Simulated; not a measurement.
# 2H-GdCl2 monolayer in a perpendicular field

What dipole does a perpendicular field induce in the 2H-GdCl2 monolayer? A positive field points along +c.

Method: plane-wave DFT, PBE-D3(BJ), built-in PAW.

### Step 1. Set-up

The cell holds 3 atoms: 2 Cl and 1 Gd. Its edges and angles: a = 3.818 Å, b = 3.818 Å, c = 38.574 Å, α = 90.0°, β = 90.0°, γ = 120.0°. Vacuum lies along c.

### Step 2. Relaxation

The starting cell is a guess, so the in-plane lattice and the atoms are relaxed first, with the slab cut off from its images along the normal.

File input.yaml:

```yaml
crystal:
  lattice:
    - [3.818496, 0.0, 0.0]
    - [-1.909248, 3.3069145402, 0.0]
    - [0.0, 0.0, 38.574281441]
  atoms:
    - { symbol: Cl, position: [0.3333333333, 0.6666666667, 0.4510777479] }
    - { symbol: Gd, position: [0.0, 0.0, 0.5], spin: 7.0 }
    - { symbol: Cl, position: [0.3333333333, 0.6666666667, 0.5489222521] }
  periodic: [true, true, false]
magnetization:
  spin_polarized: true
kpoints:
  mp_grid: { grid: [12, 12, 1] }
hamiltonian:
  xc: pbe
  dispersion: d3bj
scf:
  occupations: { method: fermi_dirac, width: 0.05 }
  convergence: { dr2_threshold: 1.0e-09 }
relax:
  f_tol: 0.004
  max_steps: 90
  cell: {}
output:
  write_potential: true
  write_density: true
  volumetric_format: npy
```

The run is started by

```sh
> dft run input.yaml --threads 2 --pin off --max-ram 3072MiB --backend cpu --events-out ev --progress --plain --runs-dir out
```

Numbers of over 12 decimals in the logs are rounded to 6 here.

Log:

```text
Warning: relax.cell: scf.convergence.dr2_threshold = 1e-9 eV is looser than the 1.58118741785e-10 eV advised for a relaxation that steers and ends on the stress (1e-10 eV for each atom of the cell: 3, times the square of relax.cell.stress_2d_tol = 0.05 N/m over 13.8 Å (the atoms' height at the walk's start and 5 Å past either face), 3.630e-2 GPa, over a crystal's default 0.05). What an SCF threshold leaves in a stress goes as its square root, and in the free energy as the threshold itself, and one threshold admits the most on a small cell: [figures from the program's tests cut] Set scf.convergence.dr2_threshold to 1.58118741785e-10 eV or tighter. [rest of the remark cut]
Engine: dft, aarch64-unknown-linux-gnu
Pseudopotentials: kind: paw
Pseudopotential: Cl, paw, valence charge 7, recommended cutoff 420 eV (normal), Cl.paw
Pseudopotential: Gd, paw, valence charge 18, recommended cutoff 420 eV (normal), Gd.paw
Functional definition: PBE
  parameter kappa = 0.804
  parameter beta = 0.066725
  exchange = pbe_x(kappa = kappa, mu = beta*pi^2/3)
  correlation = pbe_c(beta = beta)
Crystal: 3 atoms, lattice volume = 487.094 Å³
Basis set: ecut = 420 eV, 9525 PW (Γ), exchange–correlation on 54×54×540 points (8 copies of the dense FFT grid, shifted against one another)
Bands: 24, of which v1, the nominal top of the filled ones, is band 16 counted from 1 (15 counted from 0)
Symmetry: 12 space group operations
Space group: P-6m2 (ITA 187), of the structure as read, at distance tolerance 7.9e-5 Å
Magnetic group: BNS 187.209 (UNI 1439), of the structure as read, at distance tolerance 7.9e-5 Å
k-points: 19 of 144 (time reversal used)
Non-local potential: Cl, projectors of the file, l = 0: 2, l = 1: 2, l = 2: 2
Non-local potential: Gd, projectors of the file, l = 0: 3, l = 1: 2, l = 2: 2, l = 3: 3
PAW form: soft (Blöchl's): semilocal exchange-correlation on the pseudo side does not see the compensation charge
PAW one-centre angular grid: Cl, 110 points (default); XC on 64 Gauss nodes
PAW one-centre angular grid: Gd, 590 points (default); XC on 64 Gauss nodes
Initial density: superposition of atomic densities (neutral atoms: chi_scale 0, normalization atom)
Starting moments: Σ|m| = 7 μB on 1 of 3 sites
Initial wavefunctions: pseudopotential atomic-orbital guess
Functional: x = pbe(κ = 0.804, μ = 0.219515), c = pbe(β = 0.066725)
iter 1 solved again at ethr=2.78e-3 eV; its pass at ethr=3.10e-3 eV (dr2=8.89e-1 eV) is discarded
SCF iter   1: F=—  HF=-11497.818903 eV  |F-HF|=—  |Δ(HF+E_count)|=         —  Δρ=8.06e-3 (↑5.69e-3 ↓8.06e-3)  dr2=8.90e-1  dr2_m=9.85e-2  M=7.307 μB ∫|m|=7.321 μB  β_m=0.30  ethr=2.78e-3  ⟨swp⟩=1.0  Hψ=8121  notcnv=0
Mixer restart at iter 1: flushing history
preconditioner: auto → LDOS  [metal: Δε(μ)=0.009 eV  Ē_g=8.583 eV  σ=0.050 eV  W_gap=0.04  n_scr=20 (ndim 8)  ℏωp=8.2 eV  f_vac=0.803  D(μ)=6.59/eV (n_scr^D=18)]
spin=Collinear: LDOS preconditioning applied to the charge; magnetization (m = ρ↑ − ρ↓) channel mixes plain (no charge-response kernel on spin).
SCF iter   2: F=—  HF=-11497.664117 eV  |F-HF|=—  |Δ(HF+E_count)|=   1.55e-1  Δρ=6.00e-3 (↑3.45e-3 ↓6.00e-3)  dr2=3.70e-1  dr2_m=5.25e-2  M=7.370 μB ∫|m|=7.386 μB  β_m=0.53  ethr=2.78e-3  ⟨swp⟩=3.1  Hψ=1450  notcnv=0
SCF iter   3: F=—  HF=-11497.674566 eV  |F-HF|=—  |Δ(HF+E_count)|=   1.04e-2  Δρ=1.82e-3 (↑1.24e-3 ↓1.82e-3)  dr2=1.34e-2  dr2_m=6.58e-3  M=7.449 μB ∫|m|=7.481 μB  β_m=0.61  ethr=1.15e-3  ⟨swp⟩=4.8  Hψ=2538  notcnv=0
SCF iter   4: F=—  HF=-11497.732269 eV  |F-HF|=—  |Δ(HF+E_count)|=   5.77e-2  Δρ=1.16e-3 (↑1.16e-3 ↓1.15e-3)  dr2=4.10e-3  dr2_m=5.09e-3  M=7.539 μB ∫|m|=7.576 μB  β_m=0.81  ethr=4.18e-5  ⟨swp⟩=4.0  Hψ=2495  notcnv=0
SCF iter   5: F=—  HF=-11497.767985 eV  |F-HF|=—  |Δ(HF+E_count)|=         —  Δρ=1.26e-3 (↑1.26e-3 ↓6.94e-4)  dr2=5.40e-3  dr2_m=3.93e-3  M=7.636 μB ∫|m|=7.675 μB  β_m=0.81  ethr=1.28e-5  ⟨swp⟩=3.9  Hψ=2668  notcnv=0
Mixer restart at iter 5: flushing history
SCF iter   6: F=—  HF=-11497.769982 eV  |F-HF|=—  |Δ(HF+E_count)|=   2.00e-3  Δρ=9.64e-4 (↑5.58e-4 ↓9.64e-4)  dr2=1.56e-3  dr2_m=2.31e-3  M=7.694 μB ∫|m|=7.730 μB  β_m=0.90  ethr=1.28e-5  ⟨swp⟩=2.3  Hψ=1900  notcnv=0
SCF iter   7: F=—  HF=-11497.773966 eV  |F-HF|=—  |Δ(HF+E_count)|=   3.98e-3  Δρ=5.24e-4 (↑5.24e-4 ↓1.98e-4)  dr2=1.51e-3  dr2_m=4.19e-4  M=7.702 μB ∫|m|=7.742 μB  β_m=0.95  ethr=4.88e-6  ⟨swp⟩=3.0  Hψ=2295  notcnv=0
SCF iter   8: F=—  HF=-11497.774458 eV  |F-HF|=—  |Δ(HF+E_count)|=   4.92e-4  Δρ=3.71e-5 (↑3.71e-5 ↓3.52e-5)  dr2=2.13e-5  dr2_m=1.42e-6  M=7.748 μB ∫|m|=7.787 μB  β_m=0.98  ethr=4.72e-6  ⟨swp⟩=2.1  Hψ=1797  notcnv=0
SCF iter   9: F=—  HF=-11497.774463 eV  |F-HF|=—  |Δ(HF+E_count)|=   5.21e-6  Δρ=3.15e-5 (↑2.98e-5 ↓3.15e-5)  dr2=1.42e-5  dr2_m=1.27e-6  M=7.748 μB ∫|m|=7.787 μB  β_m=0.88  ethr=6.67e-8  ⟨swp⟩=3.9  Hψ=2493  notcnv=0
SCF iter  10: F=—  HF=-11497.774464 eV  |F-HF|=—  |Δ(HF+E_count)|=   1.46e-6  Δρ=1.63e-5 (↑7.44e-6 ↓1.63e-5)  dr2=1.67e-6  dr2_m=2.00e-7  M=7.749 μB ∫|m|=7.788 μB  β_m=0.89  ethr=4.45e-8  ⟨swp⟩=2.9  Hψ=1930  notcnv=0
SCF iter  11: F=—  HF=-11497.774466 eV  |F-HF|=—  |Δ(HF+E_count)|=   1.68e-6  Δρ=8.06e-6 (↑8.06e-6 ↓5.57e-6)  dr2=8.28e-7  dr2_m=1.19e-7  M=7.749 μB ∫|m|=7.788 μB  β_m=0.86  ethr=5.23e-9  ⟨swp⟩=3.3  Hψ=1992  notcnv=0
SCF iter  12: F=—  HF=-11497.774466 eV  |F-HF|=—  |Δ(HF+E_count)|=   1.98e-7  Δρ=2.70e-6 (↑1.96e-6 ↓2.70e-6)  dr2=9.26e-8  dr2_m=5.96e-9  M=7.749 μB ∫|m|=7.788 μB  β_m=0.89  ethr=2.59e-9  ⟨swp⟩=2.7  Hψ=1671  notcnv=0
SCF iter  13: F=—  HF=-11497.774466 eV  |F-HF|=—  |Δ(HF+E_count)|=   1.21e-7  Δρ=1.71e-6 (↑1.71e-6 ↓1.40e-6)  dr2=2.41e-8  dr2_m=7.67e-9  M=7.749 μB ∫|m|=7.788 μB  β_m=0.75  ethr=2.89e-10  ⟨swp⟩=2.9  Hψ=1954  notcnv=0
SCF iter  14: F=—  HF=-11497.774466 eV  |F-HF|=—  |Δ(HF+E_count)|=   2.80e-8  Δρ=8.06e-7 (↑8.06e-7 ↓3.66e-7)  dr2=4.35e-9  dr2_m=1.11e-9  M=7.749 μB ∫|m|=7.788 μB  β_m=0.57  ethr=7.52e-11  ⟨swp⟩=2.8  Hψ=1883  notcnv=0
SCF iter  15: F=—  HF=-11497.774466 eV  |F-HF|=—  |Δ(HF+E_count)|=   1.42e-9  Δρ=1.64e-7 (↑8.68e-8 ↓1.64e-7)  dr2=1.39e-10  dr2_m=2.70e-11  M=7.749 μB ∫|m|=7.788 μB  β_m=0.78  ethr=1.36e-11  ⟨swp⟩=2.6  Hψ=1818  notcnv=0
SCF iter  16: F=—  HF=-11497.774466 eV  |F-HF|=—  |Δ(HF+E_count)|=   1.46e-9  Δρ=5.07e-8 (↑3.43e-8 ↓5.07e-8)  dr2=1.33e-11  dr2_m=4.17e-12  M=7.749 μB ∫|m|=7.788 μB  β_m=0.88  ethr=1.00e-12  ⟨swp⟩=3.2  Hψ=2086  notcnv=0
[...]
SCF iter   8: F=—  HF=-11497.952661 eV  |F-HF|=—  |Δ(HF+E_count)|=   8.60e-8  Δρ=1.23e-6 (↑1.23e-6 ↓1.09e-6)  dr2=1.24e-8  dr2_m=4.02e-9  M=7.762 μB ∫|m|=7.821 μB  β_m=0.77  ethr=1.13e-10  ⟨swp⟩=3.3  Hψ=2168  notcnv=0
SCF iter   9: F=—  HF=-11497.952661 eV  |F-HF|=—  |Δ(HF+E_count)|=   3.20e-8  Δρ=6.98e-7 (↑6.98e-7 ↓3.11e-7)  dr2=3.65e-9  dr2_m=7.44e-10  M=7.763 μB ∫|m|=7.821 μB  β_m=0.66  ethr=3.89e-11  ⟨swp⟩=2.7  Hψ=1892  notcnv=0
SCF iter  10: F=-11497.952661 eV  HF=-11497.952661 eV  |F-HF|=6.33e-10  |Δ(HF+E_count)|=   2.78e-9  Δρ=3.40e-7 (↑9.29e-8 ↓3.40e-7)  dr2=3.28e-10  dr2_m=1.68e-10  M=7.763 μB ∫|m|=7.821 μB  ethr=3.13e-12  ⟨swp⟩=9.4  Hψ=7572  notcnv=0
SCF 3 converged in 10 iterations: F = -11497.952661 eV  dr2 = 3.28e-10
relax step   3: F+E_penalty+E_count = -11497.95266093 eV  Δ(F+E_penalty+E_count) = -6.614e-3 eV  max|allowed force component| = 2.787e-2 eV/Å  Δτ_max = 0.0355 Å  P = -0.339 N/m  Ω = 479.927 Å³  energy of the carried Pulay correction = +9.658e-5 eV  fix = [c, alpha, beta]  reactions: c -0.000 N/m  (10 SCF iters, accepted)
[...]
relax step   4: F+E_penalty+E_count = -11497.95392555 eV  Δ(F+E_penalty+E_count) = -1.265e-3 eV  max|allowed force component| = 1.329e-2 eV/Å  Δτ_max = 0.0033 Å  P = -0.135 N/m  Ω = 476.406 Å³  energy of the carried Pulay correction = +1.446e-4 eV  fix = [c, alpha, beta]  reactions: c -0.000 N/m  (11 SCF iters, accepted)
[...]
relax step   5: F+E_penalty+E_count = -11497.95417177 eV  Δ(F+E_penalty+E_count) = -2.462e-4 eV  max|allowed force component| = 2.470e-4 eV/Å  Δτ_max = 0.0014 Å  P = +0.002 N/m  Ω = 474.230 Å³  energy of the carried Pulay correction = +1.744e-4 eV  fix = [c, alpha, beta]  reactions: c +0.000 N/m  (9 SCF iters, accepted)
Initial wavefunctions: pseudopotential atomic-orbital guess (no wavefunctions were taken with the density)
iter 1 solved again at ethr=5.79e-7 eV; its pass at ethr=3.10e-3 eV (dr2=1.85e-4 eV) is discarded
SCF iter   1: F=—  HF=-11497.953983 eV  |F-HF|=—  |Δ(HF+E_count)|=         —  Δρ=6.86e-6 (↑3.82e-6 ↓6.86e-6)  dr2=1.76e-8  dr2_m=1.04e-7  M=7.778 μB ∫|m|=7.835 μB  β_m=0.65  ethr=5.79e-7  ⟨swp⟩=6.0  Hψ=11054  notcnv=0
eigensolver tolerance schedule: the retry pair's looser diagonalisation over-reported the residual by 10556.85 of it (diagonalisation noise at an unbounded share of the residual, at the tolerance the schedule requests for it); recorded, not acted on — ethr = c·dr2/N_el stays at c = 1.0e-1
preconditioner: auto → LDOS  [metal: Δε(μ)=0.051 eV  Ē_g=8.711 eV  σ=0.050 eV  W_gap=0.24  n_scr=20 (ndim 8)  ℏωp=8.4 eV  f_vac=0.817  D(μ)=2.88/eV (n_scr^D=12)]
spin=Collinear: LDOS preconditioning applied to the charge; magnetization (m = ρ↑ − ρ↓) channel mixes plain (no charge-response kernel on spin).
SCF iter   2: F=—  HF=-11497.954003 eV  |F-HF|=—  |Δ(HF+E_count)|=   2.09e-5  Δρ=2.67e-6 (↑1.62e-6 ↓2.67e-6)  dr2=5.68e-9  dr2_m=1.67e-8  M=7.778 μB ∫|m|=7.836 μB  β_m=0.65  ethr=5.49e-11  ⟨swp⟩=6.4  Hψ=3851  notcnv=0
SCF iter   3: F=—  HF=-11497.954003 eV  |F-HF|=—  |Δ(HF+E_count)|=   2.22e-8  Δρ=3.48e-7 (↑2.63e-7 ↓3.48e-7)  dr2=7.03e-10  dr2_m=2.03e-10  M=7.778 μB ∫|m|=7.835 μB  β_m=0.62  ethr=1.77e-11  ⟨swp⟩=2.6  Hψ=1689  notcnv=0
SCF iter   4: F=—  HF=-11497.954003 eV  |F-HF|=—  |Δ(HF+E_count)|=   1.42e-9  Δρ=8.68e-8 (↑8.68e-8 ↓5.36e-8)  dr2=3.05e-11  dr2_m=4.63e-12  M=7.778 μB ∫|m|=7.835 μB  β_m=0.62  ethr=2.20e-12  ⟨swp⟩=3.1  Hψ=2037  notcnv=0
SCF iter   5: F=-11497.954003 eV  HF=-11497.954003 eV  |F-HF|=1.40e-10  |Δ(HF+E_count)|=  2.71e-10  Δρ=9.70e-8 (↑3.85e-8 ↓9.70e-8)  dr2=2.84e-11  dr2_m=1.36e-11  M=7.778 μB ∫|m|=7.835 μB  ethr=1.00e-12  ⟨swp⟩=11.2  Hψ=7149  notcnv=0
SCF 6 converged in 5 iterations: F = -11497.954003 eV  dr2 = 2.84e-11
relax step   6: F+E_penalty+E_count = -11497.95400338 eV  Δ(F+E_penalty+E_count) = +1.684e-4 eV  max|allowed force component| = 2.721e-4 eV/Å  Δτ_max = 0.0000 Å  P = +0.002 N/m  Ω = 474.230 Å³  fix = [c, alpha, beta]  reactions: c +0.000 N/m  stress off target by 1.59e-3 N/m on what of the cell is left free  SCF on the basis re-selected at this cell (its energy is not comparable with the rows above)  (5 SCF iters)
basis re-selected at this cell: Δ(F+E_penalty+E_count) = +1.684e-4 eV, ΔP = -0.001 N/m vs the last step (what re-selecting the basis moved, of the pressure what is left beyond the Pulay correction that the steps carried, after the strain that the cell walked since its last selection, with what the two solves' SCF thresholds leave and, on support functions, any second-order correction that the steps lacked; it is no m [...]
WARN: The output density's exchange-correlation potential varies sharply where the density is thin. Do not read a vacuum level from v_tot or v_xc, or from such a field of the output density. On a cell that repeats whose density bears no net charge and no dipole along the vacuum's axis use v_es (v_loc + v_h of the components); under efield.dipole_correction with no amplitude use v_es + v_field, which holds any externa [...]
SCF converged after 5 iterations
Magnetization: 7.7782 μB (19.8891 up, 12.1109 down)
Absolute magnetization: 7.8344 μB (∫|ρ↑−ρ↓|, with the PAW one-centre terms)
Spin contamination: 0.0119 ħ² per cell (⟨S²⟩ above its minimum at these occupations)
Per-site moments (μB) at R_I (Å): [(0.010522, 1.146680), (7.116487, 1.146680), (0.010522, 1.146680)]
Free energy (F): -11497.954003 eV
Harris-Foulkes:  -11497.954003 eV  (|F-HF|=1.40e-10)
Internal energy: -11497.923301 eV  (E = F + TS)
E sigma→0 (E₀):  -11497.938652 eV
Entropy (-TS):   -0.030703 eV (-10.234 meV/atom)
Fermi energy:    -4.310096 eV
--- Per-component energies (eV) ---
  E_band       = -520.377221
  E_kinetic    = 726.184719
  E_local      = -64486.339275  (includes V_loc(G=0)·N_el)
  E_nonlocal   = 348.286083
  E_hartree    = 31744.191539
  E_xc         = -448.294690
  E_vxc        = -498.051085  (∫ρ·V_xc dr)
  E_paw        = -7769.123093  (= ΣΔE_a)
  E_vpaw       = -98.841223  (= ΣTr[D̂ρ^β])
  E_aug_tail   = 0.000181  (compensation charges beyond the density's cutoff)
  E_ewald      = 28387.769943
  E_disp       = -0.598707  (pairwise vdW)
  E_smearing   = -0.030703  (= −TS)
  E_closure    = -0.000000  (closes the sum)
  Σ components = -11497.954003   (vs F -11497.954003, Δ=0.00e0)
--- Forces (eV/Å), atoms counted from 1 ---
  atom   1  Cl    -0.00000000    -0.00000000    -0.00027213
  atom   2  Gd    -0.00000000    -0.00000000     0.00000000
  atom   3  Cl    -0.00000000    -0.00000000     0.00027213
  max |Σ_I F_I| component: 2.04e-16 eV/Å
--- 2D stress c σ (N/m, compression-positive) ---
        0.001595      -0.000000       0.000000
        0.000000       0.001595       0.000000
        0.000000       0.000000       0.000000
  P = ½ c Tr σ = 0.0016 N/m
--- Band table (eV; the first three rows and the last of 38) ---
  k-point 0 ↑: bands = [... 12 lower, -9.2943, -9.2222, -8.7879, -8.7879, -8.4927, -8.3556, -8.3556, -4.1130, ... 4 higher]
  k-point 1 ↑: bands = [... 12 lower, -9.2800, -9.2333, -8.9078, -8.7584, -8.5585, -8.4068, -8.3759, -4.1752, ... 4 higher]
  k-point 2 ↑: bands = [... 12 lower, -9.2570, -9.2518, -9.1180, -8.7350, -8.6899, -8.5411, -8.4298, -4.3814, ... 4 higher]
  k-point 18 ↓: bands = [... 12 lower, -4.1405, -4.1285, -4.1284, -4.1235, -4.0510, -4.0042, -3.9733, -2.3767, ... 4 higher]
  the weakly bound empty levels are not read free of the cell's end (no_gap_told)
--- Relaxed structure (5 steps of the walk, 5 accepted, 1 SCFs on fresh bases) ---
  F+E_penalty+E_count = -11497.95400338 eV   max|allowed force component| = 2.721e-4 eV/Å   (the final SCF, on the basis selected at the relaxed cell)
  cell:  # Å, volume = 474.2301 Å³
    - [3.767735, -5.6356156310470955e-18, 0.0]
    - [-1.883867, 3.262954, 0.0]
    - [0.0, 0.0, 38.574281441]
  atoms:
    - { symbol: Cl, position: [0.333333, 0.666667, 0.455132] }
    - { symbol: Gd, position: [0, -2.878355989888597e-17, 0.500000] }
    - { symbol: Cl, position: [0.333333, 0.666667, 0.544868] }
```

It took 3 min on 2 threads of Arm Neoverse V1, shared host; peak memory 0.87 GiB; 5.8 min of CPU time.

Step by step:

| step | energy less that of the first step (eV) | largest force component (eV/Å) | volume (Å³) |
| --- | --- | --- | --- |
| 1 | 0.0000 | 0.9265 | 487.09 |
| 2 | -0.1716 | 0.1594 | 484.42 |
| 3 | -0.1782 | 0.0279 | 479.93 |
| 4 | -0.1795 | 0.0133 | 476.41 |
| 5 | -0.1797 | 0.0002 | 474.23 |
| 6* | -0.1795 | 0.0003 | 474.23 |

Relaxation steps marked * repeat the geometry before them on a plane-wave basis chosen anew for their cell, so energy and pressure can jump there.

Forces are held to the 12 operations that the run works with; a distortion that breaks them can't arise in this run.

| cell as run | before | after | change |
| --- | --- | --- | --- |
| a (Å) | 3.818 | 3.768 | -1.3 % |
| b (Å) | 3.818 | 3.768 | -1.3 % |

The atoms that moved most (Å, along periodic axes as changes of fractional coordinates times the final cell, across vacuum about the mean position):

| atom | dx | dy | dz | length |
| --- | --- | --- | --- | --- |
| Cl3 | 0.000 | 0.000 | -0.156 | 0.156 |
| Cl1 | 0.000 | 0.000 | 0.156 | 0.156 |

The relaxed structure:

```xyz
3
Lattice="3.7677 0.0000 0.0000 -1.8839 3.2630 0.0000 0.0000 0.0000 38.5743" Properties=species:S:1:pos:R:3
Cl    0.0000    2.1753   17.5564
Gd    0.0000    0.0000   19.2871
Cl    0.0000    2.1753   21.0179
```

Numbers from this step:

* energy at zero smearing: -11497.9387 eV
* total moment: 7.778 μB
* site moments: 0.01052, 7.116, 0.01052 μB

Site moment by atom:

| atom | site moment (μB) |
| --- | --- |
| Cl1 | 0.01 |
| Gd2 | 7.12 |
| Cl3 | 0.01 |

The lattice constant a goes from 3.818 to 3.768 Å.

(Continued in part 2 of 2.)

[Logs are printed without paths, hosts, clocks, repeated set-up lines and the standing remarks that a program may print on its own settings, such as how far it seeks lower states.]

[Hosts, paths, dates, database ids (printed as entryN), source tags and the programs' standing remarks are cut or masked in the printed files.]

[Maps of the electrostatic potential energy from the program leave out the sawtooth potential of an applied field or a dipole correction, so their vacuum need not be flat; planar profiles and work functions include it.]
